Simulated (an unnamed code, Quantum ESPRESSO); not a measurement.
# The work function of Rh(100), 5 layers, one monolayer of Se on top sites, level by level, part 4 of 5

How much energy does it take to lift an electron out of Rh(100), 5 layers, one monolayer of Se on top sites, and how far do the settings matter?

Quantum ESPRESSO 7.5; plane-wave DFT, PBE, GBRV ultrasoft pseudopotentials; geometry and cross-check by the unnamed code with PAW datasets.

So far. Step 4 (SCF with pw.x: open boundaries by the effective …): The run needed 53 iterations to bring the estimated error under 1e-07 Ry; the largest force on any atom, held or free, is 0.57 eV/Å. Step 5 (Self-consistent run: PBE, SPMS norm-conserving): The upper face goes from 4.259 eV (PBE, GBRV) to 4.264 eV, a change of +0.005 eV.

## Step 6: SCF with pw.x: LDA, GBRV ultrasoft

Level of this step: plane-wave DFT, LDA, GBRV ultrasoft pseudopotentials (Quantum ESPRESSO 7.5).

The input, gbrv-lda.in:

```
&control
  prefix = 'gbrv-lda'
  outdir = './out'
  pseudo_dir = './pseudo'
  calculation = 'scf'
  tprnfor = .true.
/
&system
  ibrav = 0
  nat = 6
  ntyp = 2
  ecutwfc = 40
  ecutrho = 200
  occupations = 'smearing'
  smearing = 'mv'
  degauss = 0.02
  assume_isolated = 'esm'
  esm_bc = 'bc1'
/
&electrons
  conv_thr = 1e-07
  mixing_beta = 0.4
  electron_maxstep = 120
  mixing_mode = 'local-TF'
/
ATOMIC_SPECIES
  Rh  102.9055  rh_lda_v1.4.uspp.F.UPF
  Se  78.9710  se_lda_v1.uspp.F.UPF
CELL_PARAMETERS angstrom
  2.68700576850000 0.00000000000000 0.00000000000000
  0.00000000000000 2.68700576850000 0.00000000000000
  0.00000000000000 0.00000000000000 26.60000000000000
ATOMIC_POSITIONS crystal
  Rh  0.000000000000 0.000000000000 -0.189203867081
  Rh  0.500000000000 0.500000000000 -0.117775295681
  Rh  0.000000000000 0.000000000000 -0.046346724281
  Rh  0.500000000000 0.500000000000 0.026904784729
  Rh  0.000000000000 0.000000000000 0.098720305945
  Se  0.000000000000 0.000000000000 0.189203867081
K_POINTS automatic
  10 10 1 0 0 0
```

Started as:

```console
$ OMP_NUM_THREADS=1 mpirun -n 4 pw.x -nk 4 -in gbrv-lda.in > gbrv-lda.out
```

What it wrote:

```text
[banner, memory and clock lines left out]
Program PWSCF v.7.5 starts
[citation notice left out]

[...]
Message from routine setup:
[...]
bravais-lattice index     =            0
     lattice parameter (alat)  =       5.0777  a.u.
     unit-cell volume          =    1296.0311 (a.u.)^3
     number of atoms/cell      =            6
     number of atomic types    =            2
     number of electrons       =        81.00
     number of Kohn-Sham states=           49
     kinetic-energy cutoff     =      40.0000  Ry
     charge density cutoff     =     200.0000  Ry
     scf convergence threshold =      1.0E-07
     mixing beta               =       0.4000
     number of iterations used =            8  local-TF  mixing
     Exchange-correlation= SLA  PZ   NOGX NOGC
                           (   1   1   0   0   0   0   0)

     Effective Screening Medium Method
     Boundary Conditions: Vacuum-Slab-Vacuum
     total charge in unit cell        =   0.0000
     grid points for fit at edges     =        4

[...]
PseudoPot. # 1 for Rh read from file:
     ./pseudo/rh_lda_v1.4.uspp.F.UPF
     Pseudo is Ultrasoft + core correction, Zval = 15.0
     Generated by new atomic code, or converted to UPF format
     Using radial grid of  969 points,  7 beta functions with:
                l(1) =   0
                l(2) =   0
                l(3) =   1
                l(4) =   1
                l(5) =   2
                l(6) =   2
                l(7) =   2
     Q(r) pseudized with  8 coefficients,  rinner =    1.200   1.200   1.200
                                                       1.200   1.200

     PseudoPot. # 2 for Se read from file:
     ./pseudo/se_lda_v1.uspp.F.UPF
     Pseudo is Ultrasoft + core correction, Zval =  6.0
     Generated by new atomic code, or converted to UPF format
     Using radial grid of  877 points,  6 beta functions with:
                l(1) =   0
                l(2) =   0
                l(3) =   1
                l(4) =   1
                l(5) =   2
                l(6) =   2
     Q(r) pseudized with  8 coefficients,  rinner =    1.300   1.300   1.300
                                                       1.300   1.300

     atomic species   valence    mass     pseudopotential
     Rh               15.00   102.90550     Rh( 1.00)
     Se                6.00    78.97100     Se( 1.00)

      8 Sym. Ops. (no inversion) found

[...]
number of k points=    21  Marzari-Vanderbilt smearing, width (Ry)=  0.0200
[...]
Dense  grid:    62047 G-vectors     FFT dimensions: (  24,  24, 240)

     Smooth grid:    44311 G-vectors     FFT dimensions: (  24,  24, 216)

     Initial potential from superposition of free atoms

     starting charge      78.4996, renormalised to      81.0000

     negative rho (up, down):  2.633E-01 0.000E+00
     Starting wfcs are   64 randomized atomic wfcs

     Self-consistent Calculation

     iteration #  1     ecut=    40.00 Ry     beta= 0.40
     Davidson diagonalization with overlap
     c_bands:  2 eigenvalues not converged
     c_bands:  4 eigenvalues not converged
     c_bands:  3 eigenvalues not converged
     ethr =  1.00E-02,  avg # of iterations = 13.0

     negative rho (up, down):  3.195E-01 0.000E+00

     total energy              =    -892.78639932 Ry
     estimated scf accuracy    <     602.17980188 Ry

     iteration #  2     ecut=    40.00 Ry     beta= 0.40
[...]
negative rho (up, down):  3.224E-01 0.000E+00

[...]
total energy              =    -896.40700763 Ry
     estimated scf accuracy    <      98.75093964 Ry

     iteration #  3     ecut=    40.00 Ry     beta= 0.40
[...]
negative rho (up, down):  3.132E-01 0.000E+00

[...]
total energy              =    -893.81233772 Ry
     estimated scf accuracy    <      41.23619987 Ry

     iteration #  4     ecut=    40.00 Ry     beta= 0.40
[...]
negative rho (up, down):  2.958E-01 0.000E+00

[...]
total energy              =    -900.53741759 Ry
     estimated scf accuracy    <      90.58193083 Ry

     iteration #  5     ecut=    40.00 Ry     beta= 0.40
[...]
negative rho (up, down):  2.901E-01 0.000E+00

[...]
total energy              =    -898.80289038 Ry
     estimated scf accuracy    <      48.53622646 Ry

     iteration #  6     ecut=    40.00 Ry     beta= 0.40
[...]
negative rho (up, down):  2.908E-01 0.000E+00

[...]
total energy              =    -899.78086699 Ry
     estimated scf accuracy    <       2.72480206 Ry

[...]
iteration # 56     ecut=    40.00 Ry     beta= 0.40
[...]
negative rho (up, down):  2.723E-01 0.000E+00

[...]
total energy              =    -899.77964023 Ry
     estimated scf accuracy    <       0.00000103 Ry

     iteration # 57     ecut=    40.00 Ry     beta= 0.40
[...]
negative rho (up, down):  2.723E-01 0.000E+00

[...]
total energy              =    -899.77965980 Ry
     estimated scf accuracy    <       0.00000146 Ry

     iteration # 58     ecut=    40.00 Ry     beta= 0.40
[...]
negative rho (up, down):  2.722E-01 0.000E+00

[...]
total energy              =    -899.77964750 Ry
     estimated scf accuracy    <       0.00000077 Ry

     iteration # 59     ecut=    40.00 Ry     beta= 0.40
[...]
negative rho (up, down):  2.722E-01 0.000E+00

[...]
End of self-consistent calculation

          k = 0.0000 0.0000 0.0000 (  5501 PWs)   bands (ev):

   -51.8618 -51.6846 -51.4840 -51.4840 -51.4574 -51.4021 -51.4021 -51.3015
   -51.3015 -51.2741 -51.0119 -51.0119 -50.8602 -50.8354 -50.8354 -21.0426
   -12.5959 -11.6309 -11.0423 -10.6933 -10.6006 -10.2829 -10.1376  -9.9672
    -9.3571  -8.6338  -8.2232  -7.7719  -7.7719  -7.0976  -7.0976  -6.7007
    -6.4389  -6.1500  -6.0856  -6.0856  -5.7720  -5.4253  -5.0456  -5.0456
    -4.9288  -4.8867  -4.5262  -4.3716  -4.2661  -4.2661  -2.9588  -2.0137
    -2.0137

          k = 0.0000 0.1000 0.0000 (  5505 PWs)   bands (ev):

   -51.8494 -51.6922 -51.5242 -51.4956 -51.4763 -51.3979 -51.3930 -51.3485
   -51.3018 -51.2690 -51.0464 -51.0099 -50.8728 -50.8555 -50.8330 -20.8733
   -12.3442 -11.4260 -10.8708 -10.5137 -10.4353 -10.1316  -9.9583  -9.8104
    -9.2142  -8.5502  -8.1024  -7.8489  -7.7097  -7.4183  -7.1319  -6.9797
    -6.4939  -6.3179  -6.1645  -6.0832  -5.8606  -5.4585  -5.4350  -5.3422
    -5.1502  -4.7904  -4.6918  -4.5050  -4.1917  -3.9139  -3.4656  -2.0930
    -1.8846

[...]
the Fermi energy is    -5.0032 ev

!    total energy              =    -899.77966346 Ry
     estimated scf accuracy    <       0.00000008 Ry
     smearing contrib. (-TS)   =      -0.00029667 Ry
     internal energy E=F+TS    =    -899.77936679 Ry

     The total energy is F=E-TS. E is the sum of the following terms:
     one-electron contribution =   21437.94893574 Ry
     hartree contribution      =  -10722.59397473 Ry
     xc contribution           =    -178.10044016 Ry
     ewald contribution        =  -11437.03388764 Ry

     convergence has been achieved in  59 iterations

     negative rho (up, down):  2.722E-01 0.000E+00

     Forces acting on atoms (cartesian axes, Ry/au):

     atom    1 type  1   force =     0.00000000    0.00000000    0.04200182
     atom    2 type  1   force =     0.00000000    0.00000000   -0.02309653
     atom    3 type  1   force =     0.00000000    0.00000000    0.00894290
     atom    4 type  1   force =     0.00000000    0.00000000    0.00331840
     atom    5 type  1   force =     0.00000000    0.00000000   -0.01154699
     atom    6 type  2   force =     0.00000000    0.00000000   -0.01937203

     Total force =     0.053826     Total SCF correction =     0.001797

[...]
```

Numbers from this step:

```
free energy                                                    : -12242.1260 eV
Fermi energy                                                   : -5.003 eV
vacuum line at the lower end of the cell, over the Fermi level : 5.468 eV
vacuum line at the upper end of the cell, over the Fermi level : 4.539 eV
```

Electrostatic potential energy of an electron; zero at the Fermi level. The potential energy, planar mean by z:

z (Å), potential energy, planar mean (eV) and a bar from the least value:
```
    -13.0        5.5 ##############################
    -12.5        5.5 ##############################
    -12.0        5.5 ##############################
    -11.5        5.5 ##############################
    -11.0        5.5 ##############################
    -10.5        5.5 ##############################
    -10.0        5.5 ##############################
     -9.5        5.5 ##############################
     -9.0        5.5 ##############################
     -8.5        5.5 ##############################
     -8.0        5.4 ##############################
     -7.5        5.4 ##############################
     -7.0        5.2 ##############################
     -6.5        4.3 #############################
     -6.0        1.0 #########################
     -5.5       -9.2 ###############
     -5.0      -15.4 ########
     -4.5       -8.4 ################
     -4.0       -3.1 #####################
     -3.5      -12.0 ############
     -3.0      -15.2 ########
     -2.5       -6.8 #################
     -2.0       -4.5 ####################
     -1.5      -13.6 ##########
     -1.0      -14.1 ##########
     -0.5       -4.8 ###################
      0.0       -5.0 ###################
      0.5      -14.4 #########
      1.0      -13.5 ##########
      1.5       -4.2 ####################
      2.0       -6.6 #################
      2.5      -14.9 #########
      3.0      -11.3 #############
      3.5       -1.0 #######################
      4.0        0.9 #########################
      4.5       -9.7 ##############
      5.0      -23.3 
      5.5      -11.6 ############
      6.0        0.7 #########################
      6.5        3.7 ############################
      7.0        4.4 #############################
      7.5        4.5 #############################
      8.0        4.5 #############################
      8.5        4.5 #############################
      9.0        4.5 #############################
      9.5        4.5 #############################
     10.0        4.5 #############################
     10.5        4.5 #############################
     11.0        4.5 #############################
     11.5        4.5 #############################
     12.0        4.5 #############################
     12.5        4.5 #############################
     13.0        4.5 #############################
```

The upper face goes from 4.259 eV (PBE, GBRV) to 4.539 eV, a change of +0.280 eV.

## Step 7: SCF with pw.x: PBE, SSSP efficiency

Level of this step: plane-wave DFT, PBE, SSSP efficiency pseudopotentials (Quantum ESPRESSO 7.5).

sssp-pbe.in, as its differences from the input of step 6:

```diff
@@ -1,3 +1,3 @@
 &control
-  prefix = 'gbrv-lda'
+  prefix = 'sssp-pbe'
   outdir = './out'
@@ -11,4 +11,4 @@
   ntyp = 2
-  ecutwfc = 40
-  ecutrho = 200
+  ecutwfc = 45
+  ecutrho = 360
   occupations = 'smearing'
@@ -26,4 +26,4 @@
 ATOMIC_SPECIES
-  Rh  102.9055  rh_lda_v1.4.uspp.F.UPF
-  Se  78.9710  se_lda_v1.uspp.F.UPF
+  Rh  102.9055  Rh_ONCV_PBE-1.0.oncvpsp.upf
+  Se  78.9710  Se_pbe_v1.uspp.F.UPF
 CELL_PARAMETERS angstrom
```

Started as:

```console
$ OMP_NUM_THREADS=1 mpirun -n 4 pw.x -nk 4 -in sssp-pbe.in > sssp-pbe.out
```

What it wrote:

```text
[banner, memory and clock lines left out]
Program PWSCF v.7.5 starts
[citation notice left out]

[...]
Message from routine setup:
[...]
bravais-lattice index     =            0
     lattice parameter (alat)  =       5.0777  a.u.
     unit-cell volume          =    1296.0311 (a.u.)^3
     number of atoms/cell      =            6
     number of atomic types    =            2
     number of electrons       =        91.00
     number of Kohn-Sham states=           55
     kinetic-energy cutoff     =      45.0000  Ry
     charge density cutoff     =     360.0000  Ry
     scf convergence threshold =      1.0E-07
     mixing beta               =       0.4000
     number of iterations used =            8  local-TF  mixing
     Exchange-correlation= SLA  PW   PBE  PBE
                           (   1   4   3   4   0   0   0)

     Effective Screening Medium Method
     Boundary Conditions: Vacuum-Slab-Vacuum
     total charge in unit cell        =   0.0000
     grid points for fit at edges     =        4

[...]
PseudoPot. # 1 for Rh read from file:
     ./pseudo/Rh_ONCV_PBE-1.0.oncvpsp.upf
     Pseudo is Norm-conserving, Zval = 17.0
     Generated using ONCVPSP code by D. R. Hamann
     Using radial grid of 1442 points,  6 beta functions with:
                l(1) =   0
                l(2) =   0
                l(3) =   1
                l(4) =   1
                l(5) =   2
                l(6) =   2

     PseudoPot. # 2 for Se read from file:
     ./pseudo/Se_pbe_v1.uspp.F.UPF
     Pseudo is Ultrasoft + core correction, Zval =  6.0
     Generated by new atomic code, or converted to UPF format
     Using radial grid of  877 points,  6 beta functions with:
                l(1) =   0
                l(2) =   0
                l(3) =   1
                l(4) =   1
                l(5) =   2
                l(6) =   2
     Q(r) pseudized with  8 coefficients,  rinner =    1.300   1.300   1.300
                                                       1.300   1.300

     atomic species   valence    mass     pseudopotential
     Rh               17.00   102.90550     Rh( 1.00)
     Se                6.00    78.97100     Se( 1.00)

      8 Sym. Ops. (no inversion) found

[...]
number of k points=    21  Marzari-Vanderbilt smearing, width (Ry)=  0.0200
[...]
Dense  grid:   149771 G-vectors     FFT dimensions: (  32,  32, 320)

     Smooth grid:    52875 G-vectors     FFT dimensions: (  24,  24, 216)

     Initial potential from superposition of free atoms

     starting charge      90.9977, renormalised to      91.0000

     negative rho (up, down):  3.489E-06 0.000E+00
     Starting wfcs are   54 randomized atomic wfcs +    1 random wfcs

     Self-consistent Calculation

     iteration #  1     ecut=    45.00 Ry     beta= 0.40
     Davidson diagonalization with overlap
     ethr =  1.00E-02,  avg # of iterations =  8.8

     negative rho (up, down):  3.537E-08 0.000E+00

     total energy              =   -1127.95504149 Ry
     estimated scf accuracy    <      12.83049442 Ry

     iteration #  2     ecut=    45.00 Ry     beta= 0.40
[...]
total energy              =   -1127.97071759 Ry
     estimated scf accuracy    <       2.75358124 Ry

     iteration #  3     ecut=    45.00 Ry     beta= 0.40
[...]
total energy              =   -1128.05113349 Ry
     estimated scf accuracy    <       0.34191834 Ry

     iteration #  4     ecut=    45.00 Ry     beta= 0.40
[...]
c_bands:  1 eigenvalues not converged
[...]
total energy              =   -1128.15040161 Ry
     estimated scf accuracy    <       0.18201158 Ry

     iteration #  5     ecut=    45.00 Ry     beta= 0.40
[...]
total energy              =   -1128.14985012 Ry
     estimated scf accuracy    <       0.17655068 Ry

     iteration #  6     ecut=    45.00 Ry     beta= 0.40
[...]
total energy              =   -1128.13166562 Ry
     estimated scf accuracy    <       0.17862059 Ry

[...]
iteration # 27     ecut=    45.00 Ry     beta= 0.40
[...]
negative rho (up, down):  2.702E-06 0.000E+00

[...]
total energy              =   -1128.13763131 Ry
     estimated scf accuracy    <       0.00000238 Ry

     iteration # 28     ecut=    45.00 Ry     beta= 0.40
[...]
negative rho (up, down):  9.524E-08 0.000E+00

[...]
total energy              =   -1128.13760397 Ry
     estimated scf accuracy    <       0.00000027 Ry

     iteration # 29     ecut=    45.00 Ry     beta= 0.40
[...]
c_bands:  1 eigenvalues not converged
[...]
negative rho (up, down):  4.329E-07 0.000E+00

[...]
total energy              =   -1128.13760057 Ry
     estimated scf accuracy    <       0.00000070 Ry

     iteration # 30     ecut=    45.00 Ry     beta= 0.40
[...]
negative rho (up, down):  2.122E-06 0.000E+00

[...]
End of self-consistent calculation

          k = 0.0000 0.0000 0.0000 (  6667 PWs)   bands (ev):

   -83.5419 -83.4838 -83.4294 -83.1811 -82.9074 -51.6112 -51.4363 -51.2370
   -51.2370 -51.2156 -51.1539 -51.1539 -51.0565 -51.0565 -51.0346 -50.7728
   -50.7728 -50.6307 -50.5986 -50.5986 -20.6880 -12.0895 -11.1615 -10.6340
   -10.2963 -10.1785  -9.8718  -9.7428  -9.5535  -8.9666  -8.2472  -7.8400
    -7.3937  -7.3937  -6.7302  -6.7302  -6.3274  -6.0528  -5.7905  -5.7348
    -5.7348  -5.4271  -5.0835  -4.7078  -4.7078  -4.5982  -4.4595  -4.1993
    -4.0486  -3.9360  -3.9360  -2.5409  -1.6472  -1.6472  -1.2976

          k = 0.0000 0.1000 0.0000 (  6643 PWs)   bands (ev):

   -83.5362 -83.4797 -83.4277 -83.1780 -82.9041 -51.5989 -51.4435 -51.2786
   -51.2476 -51.2293 -51.1497 -51.1487 -51.1034 -51.0569 -51.0289 -50.8068
   -50.7708 -50.6364 -50.6252 -50.5962 -20.5181 -11.8400 -10.9611 -10.4635
   -10.1153 -10.0189  -9.7232  -9.5593  -9.3960  -8.8210  -8.1634  -7.7206
    -7.4708  -7.3321  -7.0429  -6.7640  -6.6052  -6.1214  -5.9642  -5.8120
    -5.7157  -5.5136  -5.1195  -5.0631  -5.0013  -4.7880  -4.4585  -4.3603
    -4.1794  -3.8639  -3.5239  -3.1164  -1.7174  -1.5169  -0.8662

[...]
the Fermi energy is    -4.6601 ev

!    total energy              =   -1128.13758163 Ry
     estimated scf accuracy    <       0.00000004 Ry
     smearing contrib. (-TS)   =      -0.00033605 Ry
     internal energy E=F+TS    =   -1128.13724558 Ry

     The total energy is F=E-TS. E is the sum of the following terms:
     one-electron contribution =   26659.80161520 Ry
     hartree contribution      =  -13357.15487361 Ry
     xc contribution           =    -139.40714199 Ry
     ewald contribution        =  -14291.37684519 Ry

     convergence has been achieved in  30 iterations

     negative rho (up, down):  2.122E-06 0.000E+00

     Forces acting on atoms (cartesian axes, Ry/au):

     atom    1 type  1   force =     0.00000000    0.00000000    0.01196836
     atom    2 type  1   force =     0.00000000    0.00000000   -0.02163213
     atom    3 type  1   force =     0.00000000    0.00000000    0.00994823
     atom    4 type  1   force =     0.00000000    0.00000000    0.00138178
     atom    5 type  1   force =     0.00000000    0.00000000   -0.00115223
     atom    6 type  2   force =     0.00000000    0.00000000   -0.00049842

     Total force =     0.026714     Total SCF correction =     0.002648

[...]
```

Numbers from this step:

| Quantity | Value |
| --- | --- |
| free energy | -15349.0937 eV |
| Fermi energy | -4.660 eV |
| vacuum line at the lower end of the cell, over the Fermi level | 5.074 eV |
| vacuum line at the upper end of the cell, over the Fermi level | 4.246 eV |

Electrostatic potential energy of an electron; zero at the Fermi level. The potential energy, planar mean by z:

| z (Å) | potential energy, planar mean (eV) |
| --- | --- |
| -13.0 | 5.07 |
| -12.5 | 5.07 |
| -12.0 | 5.07 |
| -11.5 | 5.07 |
| -11.0 | 5.07 |
| -10.5 | 5.07 |
| -10.0 | 5.07 |
| -9.5 | 5.07 |
| -9.0 | 5.07 |
| -8.5 | 5.07 |
| -8.0 | 5.05 |
| -7.5 | 4.99 |
| -7.0 | 4.77 |
| -6.5 | 3.95 |
| -6.0 | 0.718 |
| -5.5 | -12.5 |
| -5.0 | -28.0 |
| -4.5 | -10.0 |
| -4.0 | -3.11 |
| -3.5 | -17.6 |
| -3.0 | -26.8 |
| -2.5 | -7.26 |
| -2.0 | -4.37 |
| -1.5 | -22.4 |
| -1.0 | -23.5 |
| -0.5 | -4.53 |
| 0.0 | -4.88 |
| 0.5 | -24.2 |
| 1.0 | -21.6 |
| 1.5 | -4.06 |
| 2.0 | -6.91 |
| 2.5 | -26.8 |
| 3.0 | -16.8 |
| 3.5 | -0.905 |
| 4.0 | 0.608 |
| 4.5 | -9.84 |
| 5.0 | -23.1 |
| 5.5 | -12.1 |
| 6.0 | 0.454 |
| 6.5 | 3.45 |
| 7.0 | 4.08 |
| 7.5 | 4.21 |
| 8.0 | 4.24 |
| 8.5 | 4.24 |
| 9.0 | 4.25 |
| 9.5 | 4.25 |
| 10.0 | 4.25 |
| 10.5 | 4.25 |
| 11.0 | 4.25 |
| 11.5 | 4.25 |
| 12.0 | 4.25 |
| 12.5 | 4.25 |
| 13.0 | 4.25 |

The upper face goes from 4.259 eV (PBE, GBRV) to 4.246 eV, a change of -0.013 eV.

[end of part 4 of 5]

[Logs are printed without paths, hosts, clocks, repeated set-up lines and the standing remarks that a program may print on its own settings, such as how far it seeks lower states.]

[Hosts, paths, dates, database ids (printed as entryN), source tags and the programs' standing remarks are cut or masked in the printed files.]

[Maps of the electrostatic potential energy from the unnamed code leave out the sawtooth potential of an applied field or a dipole correction, so their vacuum need not be flat; planar profiles and work functions include it.]
